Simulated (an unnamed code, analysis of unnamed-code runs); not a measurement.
**Zn3SbN3 (Cm), nudged elastic band: Zn_i hop between interstitial places (q = +2)**

How high is the barrier when Zn changes place in Zn3SbN3 (Cm)? The case: Zn_i hop between interstitial places, charge +2, in a cell of 56 host atoms with 1 Zn put in.

Main program and level: unnamed code; plane-wave PAW DFT, PBEsol; nudged elastic band between two relaxed defect structures at fixed charge in a uniform background.

This is a report of a sequence of runs, with most program output left out.

**1. Set-up**

The cell holds 57 atoms: 25 Zn, 8 Sb and 24 N. Its edges and angles: a = 9.402 Å, b = 9.402 Å, c = 11.075 Å, α = 114.5°, β = 114.5°, γ = 88.1°. It derives from Zn3SbN3 (space group Cm). Nearest the centre at fractional (0.309, 0.393, 0.095): Zn57 at 0.94 Å, Zn16 at 2.01 Å, Zn8 at 2.02 Å, Sb11 at 2.44 Å, N20 at 2.63 Å, N12 at 2.71 Å, N7 at 2.75 Å, N21 at 2.80 Å. The cell carries charge +2.

As a file:

```xyz
57
Lattice="6.7597 -6.5343 0.0061 6.7597 6.5343 0.0061 -6.3964 0.0000 9.0407" Properties=species:S:1:pos:R:3 pbc="T T T"
Zn   -0.4041    0.0000    3.9840
Zn    1.6064   -1.4483    2.1727
Zn    1.6064    1.4483    2.1727
Sb    3.1510    0.0000    4.5261
N    -0.0531    1.7319    3.1623
N    -0.0531   -1.7319    3.1623
N     1.4415    0.0000    0.8548
Zn   -3.6023    0.0000    8.5043
Zn   -1.5918   -1.4483    6.6930
Zn   -1.5918    1.4483    6.6930
Sb   -0.0471    0.0000    9.0464
N    -3.2513    1.7319    7.6827
N    -3.2513   -1.7319    7.6827
N    -1.7566    0.0000    5.3751
Zn    2.9758    3.2672    3.9871
Zn    4.9862    1.8189    2.1758
Zn    4.9862    4.7155    2.1758
Sb    6.5309    3.2672    4.5292
N     3.3267    4.9991    3.1654
N     3.3267    1.5352    3.1654
N     4.8214    3.2672    0.8578
Zn   -0.2224    3.2672    8.5074
Zn    1.7880    1.8189    6.6961
Zn    1.7880    4.7155    6.6961
Sb    3.3327    3.2672    9.0495
N     0.1286    4.9991    7.6857
N     0.1286    1.5352    7.6857
N     1.6232    3.2672    5.3782
Zn    2.9758   -3.2672    3.9871
Zn    4.9862   -4.7155    2.1758
Zn    4.9862   -1.8189    2.1758
Sb    6.5309   -3.2672    4.5292
N     3.3267   -1.5352    3.1654
N     3.3267   -4.9991    3.1654
N     4.8214   -3.2672    0.8578
Zn   -0.2224   -3.2672    8.5074
Zn    1.7880   -4.7155    6.6961
Zn    1.7880   -1.8189    6.6961
Sb    3.3327   -3.2672    9.0495
N     0.1286   -1.5352    7.6857
N     0.1286   -4.9991    7.6857
N     1.6232   -3.2672    5.3782
Zn    6.3557    0.0000    3.9901
Zn    8.3661   -1.4483    2.1788
Zn    8.3661    1.4483    2.1788
Sb    9.9108    0.0000    4.5322
N     6.7066    1.7319    3.1684
N     6.7066   -1.7319    3.1684
N     8.2013    0.0000    0.8609
Zn    3.1575    0.0000    8.5105
Zn    5.1679   -1.4483    6.6992
Zn    5.1679    1.4483    6.6992
Sb    6.7126    0.0000    9.0526
N     3.5084    1.7319    7.6888
N     3.5084   -1.7319    7.6888
N     5.0031    0.0000    5.3812
Zn    3.7657    0.0000    1.5349
```

The cell's shortest repeat is 9.4 Å.

**2. Relaxation of the start point, charge +2**

The ends come first: from an unrelaxed start the top is counted from too high an energy, and the barrier comes out too low. Small random displacements break the symmetry of the ideal sites, so that the defect can distort if it gains by it. The charge of +2 is set by the electron count, and a uniform background keeps the cell neutral.

Contents of qp2.start/input.yaml:

```yaml
crystal:
  lattice:
    - [6.75971426, -6.53433939, 0.00612541]
    - [6.75971426, 6.53433939, 0.00612541]
    - [-6.39637934, 0.0, 9.04065438]
  atoms:
    - { symbol: Zn, position: [0.17849326, 0.17849326, 0.44043488] }
    - { symbol: Zn, position: [0.34319894, 0.12155238, 0.24001245] }
    - { symbol: Zn, position: [0.12155238, 0.34319894, 0.24001245] }
    - { symbol: Sb, position: [0.46963901, 0.46963901, 0.50000293] }
    - { symbol: "N", position: [0.02893677, 0.29398648, 0.34957044] }
    - { symbol: "N", position: [0.29398648, 0.02893677, 0.34957044] }
    - { symbol: "N", position: [0.15126316, 0.15126316, 0.09434241] }
    - { symbol: Zn, position: [0.17849326, 0.17849326, 0.94043488] }
    - { symbol: Zn, position: [0.34319894, 0.12155238, 0.74001245] }
    - { symbol: Zn, position: [0.12155238, 0.34319894, 0.74001245] }
    - { symbol: Sb, position: [0.46963901, 0.46963901, 1.00000293] }
    - { symbol: "N", position: [0.02893677, 0.29398648, 0.84957044] }
    - { symbol: "N", position: [0.29398648, 0.02893677, 0.84957044] }
    - { symbol: "N", position: [0.15126316, 0.15126316, 0.59434241] }
    - { symbol: Zn, position: [0.17849326, 0.67849326, 0.44043488] }
    - { symbol: Zn, position: [0.34319894, 0.62155238, 0.24001245] }
    - { symbol: Zn, position: [0.12155238, 0.84319894, 0.24001245] }
    - { symbol: Sb, position: [0.46963901, 0.96963901, 0.50000293] }
    - { symbol: "N", position: [0.02893677, 0.79398648, 0.34957044] }
    - { symbol: "N", position: [0.29398648, 0.52893677, 0.34957044] }
    - { symbol: "N", position: [0.15126316, 0.65126316, 0.09434241] }
    - { symbol: Zn, position: [0.17849326, 0.67849326, 0.94043488] }
    - { symbol: Zn, position: [0.34319894, 0.62155238, 0.74001245] }
    - { symbol: Zn, position: [0.12155238, 0.84319894, 0.74001245] }
    - { symbol: Sb, position: [0.46963901, 0.96963901, 1.00000293] }
    - { symbol: "N", position: [0.02893677, 0.79398648, 0.84957044] }
    - { symbol: "N", position: [0.29398648, 0.52893677, 0.84957044] }
    - { symbol: "N", position: [0.15126316, 0.65126316, 0.59434241] }
    - { symbol: Zn, position: [0.67849326, 0.17849326, 0.44043488] }
    - { symbol: Zn, position: [0.84319894, 0.12155238, 0.24001245] }
    - { symbol: Zn, position: [0.62155238, 0.34319894, 0.24001245] }
    - { symbol: Sb, position: [0.96963901, 0.46963901, 0.50000293] }
    - { symbol: "N", position: [0.52893677, 0.29398648, 0.34957044] }
    - { symbol: "N", position: [0.79398648, 0.02893677, 0.34957044] }
    - { symbol: "N", position: [0.65126316, 0.15126316, 0.09434241] }
    - { symbol: Zn, position: [0.67849326, 0.17849326, 0.94043488] }
    - { symbol: Zn, position: [0.84319894, 0.12155238, 0.74001245] }
    - { symbol: Zn, position: [0.62155238, 0.34319894, 0.74001245] }
    - { symbol: Sb, position: [0.96963901, 0.46963901, 1.00000293] }
    - { symbol: "N", position: [0.52893677, 0.29398648, 0.84957044] }
    - { symbol: "N", position: [0.79398648, 0.02893677, 0.84957044] }
    - { symbol: "N", position: [0.65126316, 0.15126316, 0.59434241] }
    - { symbol: Zn, position: [0.67849326, 0.67849326, 0.44043488] }
    - { symbol: Zn, position: [0.84319894, 0.62155238, 0.24001245] }
    - { symbol: Zn, position: [0.62155238, 0.84319894, 0.24001245] }
    - { symbol: Sb, position: [0.96963901, 0.96963901, 0.50000293] }
    - { symbol: "N", position: [0.52893677, 0.79398648, 0.34957044] }
    - { symbol: "N", position: [0.79398648, 0.52893677, 0.34957044] }
    - { symbol: "N", position: [0.65126316, 0.65126316, 0.09434241] }
    - { symbol: Zn, position: [0.67849326, 0.67849326, 0.94043488] }
    - { symbol: Zn, position: [0.84319894, 0.62155238, 0.74001245] }
    - { symbol: Zn, position: [0.62155238, 0.84319894, 0.74001245] }
    - { symbol: Sb, position: [0.96963901, 0.96963901, 1.00000293] }
    - { symbol: "N", position: [0.52893677, 0.79398648, 0.84957044] }
    - { symbol: "N", position: [0.79398648, 0.52893677, 0.84957044] }
    - { symbol: "N", position: [0.65126316, 0.65126316, 0.59434241] }
    - { symbol: Zn, position: [0.358636, 0.358636, 0.169296] }
total_charge: 2
basis:
  ecutwfc: 420
  xc_grid: 2
hamiltonian:
  xc: pbesol
kpoints:
  mp_grid: { grid: [1, 1, 1], shift: [0.25, 0.25, 0.25] }
scf:
  occupations: { method: fixed }
  max_iter: 150
output:
  forces: true
relax:
  f_tol: 0.02
  max_steps: 70
  random_displacement: { amplitude: 0.03, seed: 146 }
```

The run is started by

```console
dft run input.yaml --threads 32 --pin off --max-ram 84787MiB --backend cuda --events-out ev --progress --plain --runs-dir out --max-vram 78GiB
```

Elapsed: 4.8 s, on 1 × NVIDIA GB200 with 32 threads of Arm Neoverse V2, shared host; peak memory 1.3 GiB; 15 s of CPU time.

The steps of the relaxation:

```
step  energy less that of the first step (eV)  largest force component (eV/Å)
   1                                   0.0000                          2.0075
   2                                  -0.9483                          1.1812
   3                                  -1.5352                          0.2319
   4                                  -1.5500                          0.2358
   5                                  -1.5994                          0.0304
   6                                  -1.6005                          0.0168
```

The atoms that moved most (Å, from the sites as typed, ahead of the random displacement, the mean shift of all atoms taken out):

```
atom      dx      dy      dz  length
 Zn8   0.020   0.000  -0.241   0.242
Zn16   0.129   0.197   0.046   0.240
Zn31   0.129  -0.197   0.046   0.240
  N7   0.207   0.000   0.011   0.207
Zn57  -0.130   0.000   0.106   0.168
 Zn3  -0.103   0.120  -0.038   0.163
 Zn2  -0.103  -0.120  -0.037   0.163
Sb53   0.134   0.000  -0.027   0.136
```

Neighbours of Zn57 at the end:

| atom | distance (Å) |
| --- | --- |
| N33 | 2.086 |
| N20 | 2.086 |
| N7 | 2.133 |
| Zn8 | 2.554 |
| Zn31 | 2.567 |
| Zn16 | 2.567 |
| Zn2 | 2.693 |
| Zn3 | 2.693 |

Read from the output:

* free energy: -142385.5918 eV
* r.m.s. move of the farther half of the atoms: 0.06676 Å
* largest move from the ideal geometry of this structure, a common shift of the far atoms taken out: 0.2499 Å

The relaxation gained 1.600 eV and ended with a largest force component of 0.017 eV/Å.

**3. Relaxation of the end point, charge +2**

The end point is relaxed in the same cell and settings, so that the two energies compare. Atoms more than 3.2 Å from the middle of the hop start where the first relaxation left them, the nearer ones on or close to their ideal places, with small random displacements.

Contents of qp2.end/input.yaml:

```yaml
crystal:
  lattice:
    - [6.75971426, -6.53433939, 0.00612541]
    - [6.75971426, 6.53433939, 0.00612541]
    - [-6.39637934, 0.0, 9.04065438]
  atoms:
    - { symbol: Zn, position: [0.17610482, 0.17687692, 0.43704125] }
    - { symbol: Zn, position: [0.34202786, 0.10272351, 0.23486717] }
    - { symbol: Zn, position: [0.12155238, 0.34319894, 0.24001245] }
    - { symbol: Sb, position: [0.47181534, 0.47264581, 0.50680235] }
    - { symbol: "N", position: [0.02379287, 0.29039273, 0.34744999] }
    - { symbol: "N", position: [0.2896446, 0.02456469, 0.3474602] }
    - { symbol: "N", position: [0.15126316, 0.15126316, 0.09434241] }
    - { symbol: Zn, position: [0.17849326, 0.17849326, 0.94043488] }
    - { symbol: Zn, position: [0.34180129, 0.11680254, 0.73328015] }
    - { symbol: Zn, position: [0.11608904, 0.34251531, 0.7332868] }
    - { symbol: Sb, position: [0.46963901, 0.46963901, 1.00000293] }
    - { symbol: "N", position: [0.02893677, 0.29398648, 0.84957044] }
    - { symbol: "N", position: [0.29305984, 0.02155232, 0.84197404] }
    - { symbol: "N", position: [0.15115992, 0.15187821, 0.59166395] }
    - { symbol: Zn, position: [0.17583973, 0.67509343, 0.43282387] }
    - { symbol: Zn, position: [0.34319894, 0.62155238, 0.24001245] }
    - { symbol: Zn, position: [0.11213029, 0.84464906, 0.23670188] }
    - { symbol: Sb, position: [0.46965898, 0.9777773, 0.50506826] }
    - { symbol: "N", position: [0.02535974, 0.79209238, 0.34757761] }
    - { symbol: "N", position: [0.29398648, 0.52893677, 0.34957044] }
    - { symbol: "N", position: [0.15126316, 0.65126316, 0.09434241] }
    - { symbol: Zn, position: [0.17691571, 0.6801017, 0.93854314] }
    - { symbol: Zn, position: [0.34583254, 0.6216791, 0.74386998] }
    - { symbol: Zn, position: [0.12244421, 0.83466488, 0.731516] }
    - { symbol: Sb, position: [0.46849261, 0.97097031, 1.00003368] }
    - { symbol: "N", position: [0.02902742, 0.79491407, 0.84554455] }
    - { symbol: "N", position: [0.29092303, 0.52720008, 0.84999452] }
    - { symbol: "N", position: [0.16101487, 0.64609213, 0.58995848] }
    - { symbol: Zn, position: [0.67434929, 0.17662016, 0.43274099] }
    - { symbol: Zn, position: [0.84383945, 0.11293131, 0.23669393] }
    - { symbol: Zn, position: [0.62155238, 0.34319894, 0.24001245] }
    - { symbol: Sb, position: [0.97697864, 0.47034636, 0.50509231] }
    - { symbol: "N", position: [0.51927678, 0.29527775, 0.34018232] }
    - { symbol: "N", position: [0.79133182, 0.0260579, 0.34753865] }
    - { symbol: "N", position: [0.65540219, 0.14725086, 0.09156968] }
    - { symbol: Zn, position: [0.67946427, 0.17769835, 0.93858263] }
    - { symbol: Zn, position: [0.83394549, 0.12320962, 0.73152235] }
    - { symbol: Zn, position: [0.62089723, 0.34659125, 0.74381061] }
    - { symbol: Sb, position: [0.96963901, 0.46963901, 1.00000293] }
    - { symbol: "N", position: [0.5265087, 0.29161938, 0.84995509] }
    - { symbol: "N", position: [0.79422552, 0.02978237, 0.84555196] }
    - { symbol: "N", position: [0.64541078, 0.16179168, 0.58992328] }
    - { symbol: Zn, position: [0.68157218, 0.68231308, 0.44671592] }
    - { symbol: Zn, position: [0.84111807, 0.62116688, 0.2429504] }
    - { symbol: Zn, position: [0.62042775, 0.8418245, 0.24293432] }
    - { symbol: Sb, position: [0.96973089, 0.97047271, 0.50015749] }
    - { symbol: "N", position: [0.53293868, 0.80062942, 0.35943029] }
    - { symbol: "N", position: [0.79989788, 0.53369407, 0.35945452] }
    - { symbol: "N", position: [0.64785326, 0.64855975, 0.09875933] }
    - { symbol: Zn, position: [0.67758372, 0.67838566, 0.94688802] }
    - { symbol: Zn, position: [0.84236693, 0.62512014, 0.74612164] }
    - { symbol: Zn, position: [0.62430366, 0.84318827, 0.74614351] }
    - { symbol: Sb, position: [0.977302, 0.97801535, 0.99599988] }
    - { symbol: "N", position: [0.53067817, 0.79335038, 0.85495562] }
    - { symbol: "N", position: [0.79252968, 0.5314657, 0.85492487] }
    - { symbol: "N", position: [0.65170215, 0.65253859, 0.59762362] }
    - { symbol: Zn, position: [0.2596, 0.4277, 0.0217] }
total_charge: 2
basis:
  ecutwfc: 420
  xc_grid: 2
hamiltonian:
  xc: pbesol
kpoints:
  mp_grid: { grid: [1, 1, 1], shift: [0.25, 0.25, 0.25] }
scf:
  occupations: { method: fixed }
  max_iter: 150
output:
  forces: true
relax:
  f_tol: 0.02
  max_steps: 70
  random_displacement: { amplitude: 0.01, seed: 146 }
```

The job ended after 4.3 s (1 × NVIDIA GB200 with 32 threads; peak memory 1.3 GiB; 17 s of CPU time).

Step by step:

| step | energy less that of the first step (eV) | largest force component (eV/Å) |
| --- | --- | --- |
| 1 | 0.0000 | 5.4815 |
| 2 | -2.0492 | 1.9872 |
| 3 | -2.7710 | 0.5064 |
| 4 | -2.8121 | 0.2730 |
| 5 | -2.8499 | 0.0347 |
| 6 | -2.8506 | 0.0211 |
| 7 | -2.8508 | 0.0036 |

The atoms that moved most (Å, from the sites as typed, ahead of the random displacement):

| atom | dx | dy | dz | length |
| --- | --- | --- | --- | --- |
| Zn16 | 0.013 | 0.089 | 0.381 | 0.392 |
| Zn8 | -0.229 | -0.124 | -0.104 | 0.280 |
| Sb11 | 0.188 | -0.054 | -0.140 | 0.241 |
| Sb39 | -0.120 | 0.170 | 0.028 | 0.210 |
| Sb53 | -0.195 | -0.002 | 0.048 | 0.201 |
| Zn57 | -0.095 | 0.104 | 0.121 | 0.186 |
| N42 | 0.069 | -0.146 | 0.077 | 0.179 |
| Zn17 | 0.051 | -0.141 | 0.096 | 0.178 |

Neighbours of Zn57 at the end:

```
atom  distance (Å)
 N12         2.041
 N21         2.058
Zn16         2.417
 Zn8         2.468
Sb11         2.511
Sb39         2.742
 N27         2.760
Zn10         2.811
Zn22         2.862
```

Read from the output:

```
free energy                                                                                       : -142384.7222 eV
r.m.s. move of the farther half of the atoms                                                      : 0.06128 Å
largest move from the ideal geometry of this structure, a common shift of the far atoms taken out : 0.4057 Å
```

The relaxation gained 2.851 eV and ended with a largest force component of 0.0037 eV/Å. The end lies 0.870 eV above the start.

(Continued in part 2 of 3.)

[Logs are printed without paths, hosts, clocks, repeated set-up lines and the standing remarks that a program may print on its own settings, such as how far it seeks lower states.]

[Hosts, paths, dates, database ids (printed as entryN), source tags and the programs' standing remarks are cut or masked in the printed files.]
